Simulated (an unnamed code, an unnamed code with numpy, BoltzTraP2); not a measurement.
# YSb (invented, zincblende type): deformation potentials from strained cells, part 2 of 2

What does a small strain do to the gap and valleys of YSb (invented, zincblende type)? The cell was relaxed beforehand at this level; its volume lies 25.5 % under that of the starting entry.

unnamed code; DFT PBE, scalar-relativistic, plane waves, PAW.

So far. Step 6 (Strained cell: along z, +0.5 %): At this level the gap is 1.45 eV on the k-mesh of the self-consistent run, which can miss the band edges. Step 7 (Strained cell: along z, -0.5 %): The run ends at a pressure of 0.19 GPa.

## Step 9: Strained cell: shear along [111], -0.5 %

The same strain reversed: the difference of the two runs gives the linear term.

The cell differs from the one that the last finished run ended in (a 4.940 → 4.891 Å, b 4.940 → 4.891 Å, c 4.940 → 4.891 Å, α 59.3 → 60.7°, β 59.3 → 60.7°, γ 59.3 → 60.7°).

Contents of input.yaml:

```yaml
crystal:
  lattice:
    - [-0.0347541942, 3.4580423205, 3.4580423205]
    - [3.4580423205, -0.0347541942, 3.4580423205]
    - [3.4580423205, 3.4580423205, -0.0347541942]
  atoms:
    - { symbol: "Y", position: [0.0, 0.0, 0.0] }
    - { symbol: Sb, position: [0.75, 0.75, 0.75] }
kpoints:
  mp_grid: { grid: [6, 6, 6] }
hamiltonian:
  xc: pbe
scf:
  occupations: { method: gaussian, width: 0.01 }
  n_extra_bands: 7
output:
  forces: true
  stress: true
  eigenvalues: true
  eigenstates:
    kpoints:
      - [0.0, 0.5, 0.5]
      - [0.5, 0.0, 0.5]
      - [0.5, 0.5, 0.0]
      - [0.0, 0.5, 0.5]
      - [0.5, 0.0, 0.5]
      - [0.5, 0.5, 0.0]
  write_potential: true
  volumetric_format: npy
relax:
  adjacent_minimum: "off"
  f_tol: 0.002
  max_steps: 30
```

Command:

```sh
$ dft run input.yaml --threads 2 --pin off --max-ram 5120MiB --backend cpu --events-out ev --progress --plain --runs-dir out
```

Numbers of over 12 decimals in the logs are rounded to 6 here.

What it wrote:

```text
[...]
Crystal: 2 atoms, lattice volume = 83.950 Å³
Basis set: ecut = 420 eV, 1657 PW (Γ), exchange–correlation on 72×72×72 points (8 copies of the dense FFT grid, shifted against one another)
Bands: 20, of which v1, the nominal top of the filled ones, is band 13 counted from 1 (12 counted from 0)
Symmetry: 6 space group operations
[...]
k-point 31: bands = [... 9 lower, -2.2454, 3.4802, 4.7842, 4.7842, 7.9202, 8.1089, 8.1089, 9.4533, ... 3 higher]
--- Relaxed structure (4 steps of the walk, 4 accepted, 0 SCFs on fresh bases) ---
  F+E_penalty+E_count = -10334.43546692 eV   max|allowed force component| = 5.374e-4 eV/Å
  atoms:
    - { symbol: Y, position: [0.00116029, 0.00116029, 0.00116029] }
    - { symbol: Sb, position: [0.748840, 0.748840, 0.748840] }
[key lines of the parts left out:]
SCF converged after 2 iterations
Free energy (F): -10334.435467 eV
Fermi energy:    5.857343 eV
P = ⅓ Tr σ = -0.0028 GPa (-0.028 kbar)
```

Elapsed: 9.3 s, on 2 threads of Arm Neoverse V2, shared host; peak memory 0.4 GiB.

From the run's Fermi level; bands 1 to 13 are filled. Levels at the listed points:

```
 k1   k2   k3  band 11 (eV)  band 12 (eV)  band 13 (eV)  band 14 (eV)  band 15 (eV)  band 16 (eV)
  0  0.5  0.5        -2.567       -0.7736       -0.7186        0.7186           1.9         2.595
0.5    0  0.5        -2.567       -0.7736       -0.7186        0.7186           1.9         2.595
0.5  0.5    0        -2.567       -0.7736       -0.7186        0.7186           1.9         2.595
  0  0.5  0.5        -2.567       -0.7736       -0.7186        0.7186           1.9         2.595
0.5    0  0.5        -2.567       -0.7736       -0.7186        0.7186           1.9         2.595
0.5  0.5    0        -2.567       -0.7736       -0.7186        0.7186           1.9         2.595
```

The relaxation ends 0.9 meV an atom lower, with a largest force component of 5.4e-4 eV/Å.

## Step 10: Deformation potentials

Levels of different cells share no zero. Differences between bands need none; single edges are taken against the potential at the nuclei and a deep semicore band.

This step: DFT PBE, scalar-relativistic, plane waves, PAW (unnamed code with numpy post-processing).

Numbers from this step:

```
bulk modulus                            : 37.5 GPa
conduction volume potential             : 4.067 eV, from the deepest semicore band
valence volume potential                : 3.096 eV, from the deepest semicore band
C11                                     : 40.2 GPa
C12                                     : 36.1 GPa
C44                                     : 5.8 GPa
Ξu of the X valleys                     : -2.033 eV, Herring-Vogt Xi_u of that conduction valley
volume deformation potential of the gap : 0.971 eV, dE_gap/dlnV
pressure coefficient of the gap         : -25.9 meV/GPa
```

Central differences at +-0.005; hydro per unit volume strain; trig: xy = yz = xz; mean over a degenerate set; potential at the nuclei: smooth potential under a Gaussian of 0.2 Å, mean over atoms; neither reference gives absolute potentials. Deformation, by row:

```
strain        band  point  kx (Å⁻¹)  ky (Å⁻¹)  kz (Å⁻¹)  dE/d(strain), from the electrostatic potential at the nuclei (eV)  the same from the deepest semicore band (eV)  lowest branch less the mean (eV)  highest branch less the mean (eV)
 hydro  conduction      X    -0.904         0         0                                                              2.763                                         4.067                                 -                                  -
 hydro     valence      X    -0.904         0         0                                                              1.792                                         3.096                                 0                                  0
    zz  conduction      X    -0.904         0         0                                                              3.467                                         4.747                                 -                                  -
    zz  conduction      X         0         0    -0.904                                                              1.434                                         2.714                                 -                                  -
    zz     valence      X    -0.904         0         0                                                              0.689                                         1.968                            -0.733                              0.733
    zz     valence      X         0         0    -0.904                                                              4.076                                         5.355                                 0                                  0
  trig  conduction      X    -0.904         0         0                                                             -0.014                                        -0.008                                 -                                  -
  trig     valence      X    -0.904         0         0                                                              0.001                                         0.007                            -5.568                              5.568
```

One per cent more volume, by uniform scaling, moves the gap of 1.46 eV by +10 meV.

## Step 11: Summary of results

| Quantity | Value |
| --- | --- |
| bulk modulus | 37.5 GPa |
| conduction volume potential | 4.067 eV, from the deepest semicore band |
| valence volume potential | 3.096 eV, from the deepest semicore band |
| C11 | 40.2 GPa |
| C12 | 36.1 GPa |
| C44 | 5.8 GPa |
| Ξu of the X valleys | -2.033 eV, Herring-Vogt Xi_u of that conduction valley |
| volume deformation potential of the gap | 0.971 eV, dE_gap/dlnV |
| pressure coefficient of the gap | -25.9 meV/GPa |

The gap changes by 0.97 eV per unit of uniform volume strain, and by -26 meV per GPa of hydrostatic pressure. Uniform shrinking of the cell narrows the gap. A stretch along a cube axis splits the equivalent conduction valleys, which repopulates them and changes the conductivity mass. Differences between bands need no reference. Shifts of a single edge depend on the reference, and neither one used here is absolute. Spin–orbit coupling is left out, which can shift and split bands of the heavier elements. The structure was built on a prototype and is not known to exist; its stability against other structures was not tested.

[Launcher and loader lines and one remark on files are left out of these logs.]

[Logs are printed without paths, hosts, clocks, repeated set-up lines and the standing remarks that a program may print on its own settings, such as how far it seeks lower states.]

[Hosts, paths, dates, database ids (printed as entryN), source tags and the programs' standing remarks are cut or masked in the printed files.]
